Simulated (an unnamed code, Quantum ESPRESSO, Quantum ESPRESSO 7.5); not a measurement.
# Band edges of 2H-CrOSe, 1 layer under strain

Aim: band edges, gap and stiffness of 2H-CrOSe, 1 layer under biaxial strain.

Calculated with Quantum ESPRESSO 7.5; plane-wave DFT, PBE, GBRV ultrasoft pseudopotentials (geometry by the unnamed code with PAW datasets; geometry under PBE).

### 1. Starting point

The cell holds 3 atoms: 1 Se, 1 Cr and 1 O. Its edges and angles: a = 2.927 Å, b = 2.927 Å, c = 17.737 Å, α = 90.0°, β = 90.0°, γ = 120.0°. It derives from CrOSe. Vacuum lies along c.

This sheet is a model structure: its symmetry is held, and its stability is not tested here.

### 2. Geometry from the unnamed code

A relaxation in the unnamed code fixes the structure of this slab for the runs on it.

File input.yaml:

```yaml
crystal:
  lattice:
    - [2.926782, 0.0, 0.0]
    - [-1.463391, 2.5346675633, 0.0]
    - [0.0, 0.0, 17.7374756374]
  atoms:
    - { symbol: Se, position: [0.3333333333, 0.6666666667, 0.4228335617] }
    - { symbol: Cr, position: [0.0, 0.0, 0.5244777631] }
    - { symbol: O, position: [0.3333333333, 0.6666666667, 0.5771664383] }
kpoints:
  mp_grid: { grid: [12, 12, 1] }
hamiltonian:
  xc: pbe
scf:
  occupations: { method: fermi_dirac, width: 0.05 }
  convergence: { dr2_threshold: 1.0e-08 }
efield:
  axis: 3
  dipole_correction: true
  ramp_position: 0.97
  ramp_width: 0.04
relax:
  f_tol: 0.01
  cell: { fix: [c, alpha, beta] }
output:
  write_potential: true
  write_density: true
  volumetric_format: npy
```

The run is started by

```console
$ dft run input.yaml --threads 2 --pin off --max-ram 4096MiB --backend cpu --events-out ev --progress --plain --runs-dir out
```

Numbers of over 12 decimals in the logs are rounded to 6 here.

The log of the run:

```text
Warning: relax.cell: scf.convergence.dr2_threshold = 1e-8 eV is looser than the 3e-10 eV advised for a relaxation that steers and ends on the stress (1e-10 eV for each atom of the cell: 3). What an SCF threshold leaves in a stress goes as its square root, and in the free energy as the threshold itself, and one threshold admits the most on a small cell: [figures from the program's tests cut] Set scf.convergence.dr2_threshold to 3e-10 eV or tighter. The threshold is an SCF's pass mark: one that does not reach it within its budget of iterations ends unconverged, or closes short of it on a stop that the run arms, and scf.convergence.dr2_threshold's page says what that costs each kind of run
Engine: dft, aarch64-unknown-linux-gnu
Pseudopotentials: kind: paw
Pseudopotential: Se, paw, valence charge 16, recommended cutoff 420 eV (normal), Se.paw
Pseudopotential: Cr, paw, valence charge 14, recommended cutoff 420 eV (normal), Cr.paw
Pseudopotential: O, paw, valence charge 6, recommended cutoff 420 eV (normal), O.paw
Functional definition: PBE
  parameter kappa = 0.804
  parameter beta = 0.066725
  exchange = pbe_x(kappa = kappa, mu = beta*pi^2/3)
  correlation = pbe_c(beta = beta)
Crystal: 3 atoms, lattice volume = 131.584 Å³
Basis set: ecut = 420 eV, 2555 PW (Γ), exchange–correlation on 40×40×240 points (8 copies of the dense FFT grid, shifted against one another)
Bands: 22, of which v1, the nominal top of the filled ones, is band 18 counted from 1 (17 counted from 0)
Symmetry: 6 space group operations
Space group: P3m1 (ITA 156), of the structure as read, at distance tolerance 5.1e-5 Å
k-points: 19 of 144 (time reversal used)
Non-local potential: Se, projectors of the file, l = 0: 2, l = 1: 2, l = 2: 3, l = 3: 1
Non-local potential: Cr, projectors of the file, l = 0: 3, l = 1: 2, l = 2: 3, l = 3: 1
Non-local potential: O, projectors of the file, l = 0: 2, l = 1: 2, l = 2: 1
PAW form: soft (Blöchl's): semilocal exchange-correlation on the pseudo side does not see the compensation charge
PAW one-centre angular grid: Se, 590 points (default); XC on 64 Gauss nodes
PAW one-centre angular grid: Cr, 590 points (default); XC on 64 Gauss nodes
PAW one-centre angular grid: O, 110 points (default); XC on 64 Gauss nodes
Initial density: superposition of atomic densities (neutral atoms: chi_scale 0, normalization atom), corrected by the library's trained network
Initial wavefunctions: pseudopotential atomic-orbital guess
Functional: x = pbe(κ = 0.804, μ = 0.219515), c = pbe(β = 0.066725)
SCF iter   1: F=—  HF=-9414.487122 eV  |F-HF|=—  |Δ(HF+E_count)|=         —  Δρ=9.88e-3  dr2=2.97e-1  ethr=1.77e-3  p=-0.109 e·Å  D=-1.50e-1 V/Å  ΔV_dip=2.66 eV  dr2_dipole=6.04e-2  V_vac-E_F(+/−)=6.17/3.50 eV  ⟨swp⟩=8.8  Hψ=2242  notcnv=0
efield: sawtooth ramp at fractional position 0.9700 (set: `efield.ramp_position`, or a place that a band, a saddle search or an elastic batch's reference lends), width 0.0400; the density the first Hamiltonian is built on has a dipole p = -0.109 e·Å; the dipole correction subtracts the counter field D = -1.50e-1 V/Å, which shifts the + side's vacuum level by +2.66 eV against the − side's; the planar-averaged density in the ramp window peaks in size at 7.3e-5 e/Å³
preconditioner: auto → LDOS  [metal: Δε(μ)=0.066 eV  Ē_g=8.137 eV  σ=0.050 eV  W_gap=0.30  n_scr=12 (ndim 8)  ℏωp=13.7 eV  f_vac=0.673  D(μ)=2.49/eV (n_scr^D=10)  β→1.0]
SCF iter   2: F=—  HF=-9414.475787 eV  |F-HF|=—  |Δ(HF+E_count)|=   1.13e-2  Δρ=7.14e-3  dr2=1.52e-1  ethr=8.25e-4  p=-0.083 e·Å  D=-1.15e-1 V/Å  ΔV_dip=2.03 eV  dr2_dipole=2.50e-2  V_vac-E_F(+/−)=6.16/4.13 eV  ⟨swp⟩=2.1  Hψ=661  notcnv=0
SCF iter   3: F=—  HF=-9414.461431 eV  |F-HF|=—  |Δ(HF+E_count)|=   1.44e-2  Δρ=1.55e-3  dr2=4.27e-3  ethr=4.22e-4  p=-0.089 e·Å  D=-1.23e-1 V/Å  ΔV_dip=2.18 eV  dr2_dipole=8.70e-5  V_vac-E_F(+/−)=6.19/4.01 eV  ⟨swp⟩=2.0  Hψ=537  notcnv=0
SCF iter   4: F=—  HF=-9414.460889 eV  |F-HF|=—  |Δ(HF+E_count)|=   5.42e-4  Δρ=3.13e-4  dr2=7.62e-5  ethr=1.18e-5  p=-0.091 e·Å  D=-1.25e-1 V/Å  ΔV_dip=2.22 eV  dr2_dipole=4.32e-7  V_vac-E_F(+/−)=6.20/3.98 eV  ⟨swp⟩=2.7  Hψ=745  notcnv=0
SCF iter   5: F=—  HF=-9414.460955 eV  |F-HF|=—  |Δ(HF+E_count)|=   6.55e-5  Δρ=9.03e-5  dr2=1.84e-5  ethr=2.12e-7  p=-0.091 e·Å  D=-1.25e-1 V/Å  ΔV_dip=2.21 eV  dr2_dipole=1.71e-6  V_vac-E_F(+/−)=6.20/3.99 eV  ⟨swp⟩=2.6  Hψ=742  notcnv=0
SCF iter   6: F=—  HF=-9414.460979 eV  |F-HF|=—  |Δ(HF+E_count)|=   2.41e-5  Δρ=3.39e-5  dr2=8.46e-7  ethr=5.12e-8  p=-0.090 e·Å  D=-1.24e-1 V/Å  ΔV_dip=2.21 eV  dr2_dipole=2.78e-9  V_vac-E_F(+/−)=6.20/3.99 eV  ⟨swp⟩=2.0  Hψ=539  notcnv=0
SCF iter   7: F=—  HF=-9414.460978 eV  |F-HF|=—  |Δ(HF+E_count)|=   1.44e-6  Δρ=8.31e-6  dr2=9.73e-8  ethr=2.35e-9  p=-0.090 e·Å  D=-1.24e-1 V/Å  ΔV_dip=2.21 eV  dr2_dipole=4.79e-10  V_vac-E_F(+/−)=6.20/3.99 eV  ⟨swp⟩=2.6  Hψ=769  notcnv=0
SCF iter   8: F=-9414.460978 eV  HF=-9414.460978 eV  |F-HF|=5.01e-8  |Δ(HF+E_count)|=   2.62e-7  Δρ=2.19e-6  dr2=4.37e-9  ethr=2.78e-11  p=-0.090 e·Å  D=-1.24e-1 V/Å  ΔV_dip=2.21 eV  dr2_dipole=3.36e-10  V_vac-E_F(+/−)=6.20/3.99 eV  ⟨swp⟩=8.1  Hψ=3147  notcnv=0
SCF 1 converged in 8 iterations: F = -9414.460978 eV  dr2 = 4.37e-9
  greatest PAW one-centre occupation: 1.000 electrons in one spin orbital (limit 2), on the Cr atom at site 1 (counted from 0), in its partial waves of l = 0
relax step   1: F+E_penalty+E_count = -9414.46097791 eV  Δ(F+E_penalty+E_count) = +0.000e0 eV  max|allowed force component| = 6.684e-1 eV/Å  Δτ_max = 0.0000 Å  P = -0.188 GPa  Ω = 131.584 Å³  fix = [c, alpha, beta]  reactions: c -0.915 GPa  (8 SCF iters, accepted)
Crystal: 3 atoms, lattice volume = 132.368 Å³
Initial density: handed on by an earlier stage of this run
Initial wavefunctions: those handed on with the density
iter 1 solved again at ethr=1.05e-5 eV; its pass at ethr=3.10e-3 eV (dr2=3.77e-3 eV) is discarded
SCF iter   1: F=—  HF=-9414.476278 eV  |F-HF|=—  |Δ(HF+E_count)|=         —  Δρ=1.81e-3  dr2=3.81e-3  ethr=1.05e-5  p=-0.091 e·Å  D=-1.24e-1 V/Å  ΔV_dip=2.21 eV  dr2_dipole=1.41e-4  V_vac-E_F(+/−)=6.22/4.02 eV  ⟨swp⟩=2.5  Hψ=2562  notcnv=0
[...]
SCF iter   6: F=—  HF=-9414.484001 eV  |F-HF|=—  |Δ(HF+E_count)|=   6.49e-6  Δρ=1.44e-5  dr2=1.93e-7  ethr=8.41e-9  p=-0.102 e·Å  D=-1.39e-1 V/Å  ΔV_dip=2.46 eV  dr2_dipole=3.19e-9  V_vac-E_F(+/−)=6.45/3.99 eV  ⟨swp⟩=2.0  Hψ=582  notcnv=0
SCF iter   7: F=-9414.484002 eV  HF=-9414.484002 eV  |F-HF|=4.17e-8  |Δ(HF+E_count)|=   8.32e-7  Δρ=2.00e-6  dr2=2.66e-9  ethr=2.78e-11  p=-0.102 e·Å  D=-1.39e-1 V/Å  ΔV_dip=2.46 eV  dr2_dipole=9.44e-12  V_vac-E_F(+/−)=6.45/3.99 eV  ⟨swp⟩=9.2  Hψ=3256  notcnv=0
SCF 3 converged in 7 iterations: F = -9414.484002 eV  dr2 = 2.66e-9
relax step   3: F+E_penalty+E_count = -9414.48400236 eV  Δ(F+E_penalty+E_count) = -8.207e-3 eV  max|allowed force component| = 6.716e-2 eV/Å  Δτ_max = 0.0218 Å  P = -0.074 GPa  Ω = 132.717 Å³  energy of the carried Pulay correction = -7.368e-4 eV  fix = [c, alpha, beta]  reactions: c +0.138 GPa  (7 SCF iters, accepted)
[...]
relax step   4: F+E_penalty+E_count = -9414.48505538 eV  Δ(F+E_penalty+E_count) = -1.053e-3 eV  max|allowed force component| = 1.730e-2 eV/Å  Δτ_max = 0.0056 Å  P = +0.025 GPa  Ω = 132.065 Å³  energy of the carried Pulay correction = -3.133e-4 eV  fix = [c, alpha, beta]  reactions: c +0.034 GPa  (7 SCF iters, accepted)
[...]
relax step   5: F+E_penalty+E_count = -9414.48504691 eV  Δ(F+E_penalty+E_count) = +8.466e-6 eV  max|allowed force component| = 5.529e-3 eV/Å  Δτ_max = 0.0012 Å  P = -0.012 GPa  Ω = 132.098 Å³  energy of the carried Pulay correction = -3.350e-4 eV  fix = [c, alpha, beta]  reactions: c -0.021 GPa  (6 SCF iters, accepted)
Initial wavefunctions: pseudopotential atomic-orbital guess (no wavefunctions were taken with the density)
iter 1 solved again at ethr=1.38e-6 eV; its pass at ethr=3.10e-3 eV (dr2=4.96e-4 eV) is discarded
SCF iter   1: F=—  HF=-9414.484452 eV  |F-HF|=—  |Δ(HF+E_count)|=         —  Δρ=8.63e-5  dr2=2.47e-7  ethr=1.38e-6  p=-0.104 e·Å  D=-1.42e-1 V/Å  ΔV_dip=2.53 eV  dr2_dipole=1.27e-9  V_vac-E_F(+/−)=6.48/3.95 eV  ⟨swp⟩=3.8  Hψ=3421  notcnv=0
efield: sawtooth ramp at fractional position 0.9700 (set: `efield.ramp_position`, or a place that a band, a saddle search or an elastic batch's reference lends), width 0.0400; the density the first Hamiltonian is built on has a dipole p = -0.104 e·Å; the dipole correction subtracts the counter field D = -1.42e-1 V/Å, which shifts the + side's vacuum level by +2.53 eV against the − side's; the planar-averaged density in the ramp window peaks in size at 1.3e-5 e/Å³
eigensolver tolerance schedule: the retry pair's looser diagonalisation over-reported the residual by 2006.64 of it (diagonalisation noise at 8.32 of the residual, at the tolerance the schedule requests for it); recorded, not acted on — ethr = c·dr2/N_el stays at c = 1.0e-1
SCF iter   2: F=—  HF=-9414.485355 eV  |F-HF|=—  |Δ(HF+E_count)|=   9.03e-4  Δρ=1.19e-5  dr2=1.98e-7  ethr=6.87e-10  p=-0.104 e·Å  D=-1.42e-1 V/Å  ΔV_dip=2.52 eV  dr2_dipole=7.30e-9  V_vac-E_F(+/−)=6.48/3.95 eV  ⟨swp⟩=3.7  Hψ=1028  notcnv=0
SCF iter   3: F=—  HF=-9414.485352 eV  |F-HF|=—  |Δ(HF+E_count)|=   3.33e-6  Δρ=1.04e-5  dr2=2.15e-7  ethr=5.49e-10  p=-0.104 e·Å  D=-1.42e-1 V/Å  ΔV_dip=2.53 eV  dr2_dipole=1.07e-8  V_vac-E_F(+/−)=6.48/3.95 eV  ⟨swp⟩=2.8  Hψ=747  notcnv=0
SCF iter   4: F=—  HF=-9414.485354 eV  |F-HF|=—  |Δ(HF+E_count)|=   2.75e-6  Δρ=2.98e-6  dr2=1.15e-8  ethr=5.49e-10  p=-0.104 e·Å  D=-1.42e-1 V/Å  ΔV_dip=2.52 eV  dr2_dipole=3.37e-13  V_vac-E_F(+/−)=6.48/3.95 eV  ⟨swp⟩=1.4  Hψ=435  notcnv=0
SCF iter   5: F=-9414.485355 eV  HF=-9414.485355 eV  |F-HF|=9.69e-8  |Δ(HF+E_count)|=   4.92e-7  Δρ=3.01e-7  dr2=2.03e-10  ethr=2.78e-11  p=-0.104 e·Å  D=-1.42e-1 V/Å  ΔV_dip=2.52 eV  dr2_dipole=1.20e-11  V_vac-E_F(+/−)=6.48/3.95 eV  ⟨swp⟩=10.4  Hψ=2950  notcnv=0
SCF 6 converged in 5 iterations: F = -9414.485355 eV  dr2 = 2.03e-10
relax step   6: F+E_penalty+E_count = -9414.48535508 eV  Δ(F+E_penalty+E_count) = -3.082e-4 eV  max|allowed force component| = 5.542e-3 eV/Å  Δτ_max = 0.0000 Å  P = -0.007 GPa  Ω = 132.098 Å³  fix = [c, alpha, beta]  reactions: c -0.016 GPa  stress off target by 2.44e-3 GPa on what of the cell is left free  SCF on the basis re-selected at this cell (its energy is not comparable with the rows above)  (5 SCF iters)
basis re-selected at this cell: Δ(F+E_penalty+E_count) = -3.082e-4 eV, ΔP = +0.005 GPa vs the last step (what re-selecting the basis moved, of the pressure what is left beyond the Pulay correction that the steps carried, after the strain that the cell walked since its last selection, with what the two solves' SCF thresholds leave and, on support functions, any second-order correction that the steps lacked; it is no m [...]
WARN: The output density's exchange-correlation potential varies sharply where the density is thin. Do not read a vacuum level from v_tot or v_xc, or from such a field of the output density. On a cell that repeats whose density bears no net charge and no dipole along the vacuum's axis use v_es (v_loc + v_h of the components); under efield.dipole_correction with no amplitude use v_es + v_field, which holds any externa [...]
SCF converged after 5 iterations
Free energy (F): -9414.485355 eV
Harris-Foulkes:  -9414.485355 eV  (|F-HF|=9.69e-8)
Internal energy: -9414.472387 eV  (E = F + TS)
E sigma→0 (E₀):  -9414.478871 eV
Entropy (-TS):   -0.012968 eV (-4.323 meV/atom)
Fermi energy:    0.275490 eV
Dipole field:    D = -0.142348 V/Å  (p = -0.103917 e·Å, saw-weighted, corrected)
Work function:   Φ+ = 6.4798 eV   Φ− = 3.9549 eV
Levels:          The Fermi level and band energies are counted from a zero that moves with the ramp; work functions are not
--- Per-component energies (eV) ---
  E_band       = -1007.919190
  E_kinetic    = 635.675943
  E_local      = -31706.129369  (includes V_loc(G=0)·N_el)
  E_nonlocal   = -469.599759
  E_hartree    = 15478.316612
  E_xc         = -317.870319
  E_vxc        = -370.784883  (∫ρ·V_xc dr)
  E_paw        = -3262.690589  (= ΣΔE_a)
  E_vpaw       = -53.564738  (= ΣTr[D̂ρ^β])
  E_aug_tail   = 0.002312  (compensation charges beyond the density's cutoff)
  E_efield     = 0.007396  (sawtooth field / dipole correction)
  E_vefield    = -0.152959  (∫n·V_field dr)
  E_ewald      = 10227.815385
  E_smearing   = -0.012968  (= −TS)
  E_closure    = -0.000000  (closes the sum)
  Σ components = -9414.485355   (vs F -9414.485355, Δ=0.00e0)
--- Forces (eV/Å), atoms counted from 1 ---
  atom   1  Se    -0.00000000    -0.00000000     0.00553768
  atom   2  Cr     0.00000000     0.00000000    -0.00276047
  atom   3  O      0.00000000    -0.00000000    -0.00279106
  max |Σ_I F_I| component: 1.39e-5 eV/Å
--- Stress (GPa, compression-positive) ---
       -0.002442      -0.000000      -0.000000
       -0.000000      -0.002442       0.000000
       -0.000000       0.000000      -0.015649
  P = ⅓ Tr σ = -0.0068 GPa (-0.068 kbar)
--- Band table (eV; the first three rows and the last of 19) ---
  k-point 0: bands = [... 14 lower, -3.6331, -1.1131, -1.1131, 0.5313, 1.8578, 1.8578, 3.2401, 3.2401]
  k-point 1: bands = [... 14 lower, -3.4987, -1.3144, -1.1883, 0.4225, 1.7879, 1.8820, 2.5462, 3.0811]
  k-point 2: bands = [... 14 lower, -3.2308, -2.0643, -1.3494, 0.0614, 1.2845, 1.8306, 1.9064, 2.8058]
  k-point 18: bands = [... 14 lower, -4.5367, -4.1000, -2.2419, -0.8847, 0.2174, 1.3340, 1.7424, 2.3704]
--- Relaxed structure (5 steps of the walk, 5 accepted, 1 SCFs on fresh bases) ---
  F+E_penalty+E_count = -9414.48535508 eV   max|allowed force component| = 5.542e-3 eV/Å   (the final SCF, on the basis selected at the relaxed cell)
  cell:  # Å, volume = 132.0980 Å³
    - [2.932493, 0.0, 0]
    - [-1.466246, 2.539613, 0]
    - [0, 0, 17.7374756374]
  atoms:
    - { symbol: Se, position: [0.333333, 0.666667, 0.424832] }
    - { symbol: Cr, position: [-2.823502804594689e-19, -3.757213471616788e-17, 0.522297] }
    - { symbol: O, position: [0.333333, 0.666667, 0.577349] }
```

The job ended after 15 s (2 threads of Arm Neoverse V2, shared host; peak memory 0.39 GiB; 28 s of CPU time).

Relaxation path:

```csv
step,energy less that of the first step (eV),largest force component (eV/Å),pressure (GPa),volume (Å³)
1,0.0000,0.6684,-0.19,131.58
2,-0.0148,0.4640,0.12,132.37
3,-0.0230,0.0672,-0.07,132.72
4,-0.0241,0.0173,0.02,132.06
5,-0.0241,0.0055,-0.01,132.10
6*,-0.0244,0.0055,-0.01,132.10
```

Relaxation steps marked * repeat the geometry before them on a plane-wave basis chosen anew for their cell, so energy and pressure can jump there.

```csv
cell as run,before,after,change
a (Å),2.927,2.932,+0.2 %
b (Å),2.927,2.932,+0.2 %
```

The atoms that moved most (Å, along periodic axes as changes of fractional coordinates times the final cell, across vacuum about the mean position):

```csv
atom,dx,dy,dz,length
Cr2,0.000,0.000,-0.039,0.039
Se1,0.000,0.000,0.035,0.035
```

The relaxed structure:

```xyz
3
Lattice="2.9325 0.0000 0.0000 -1.4662 2.5396 0.0000 0.0000 0.0000 17.7375" Properties=species:S:1:pos:R:3
Se    0.0000    1.6931    7.5354
Cr    0.0000    0.0000    9.2642
O     0.0000    1.6931   10.2407
```

Numbers from this step:

```
free energy                     : -9414.4854 eV
energy at zero smearing         : -9414.4789 eV
smearing term TS                : 0.01297 eV
Fermi energy                    : 0.2755 eV
symmetry operations             : 6
work function of the upper face : 6.480 eV
work function of the lower face : 3.955 eV
dipole along the normal         : -0.1039 e·Å
```

[end of part 1 of 3]

[Logs are printed without paths, hosts, clocks, repeated set-up lines and the standing remarks that a program may print on its own settings, such as how far it seeks lower states.]

[Hosts, paths, dates, database ids (printed as entryN), source tags and the programs' standing remarks are cut or masked in the printed files.]

[Maps of the electrostatic potential energy from the unnamed code leave out the sawtooth potential of an applied field or a dipole correction, so their vacuum need not be flat; planar profiles and work functions include it.]
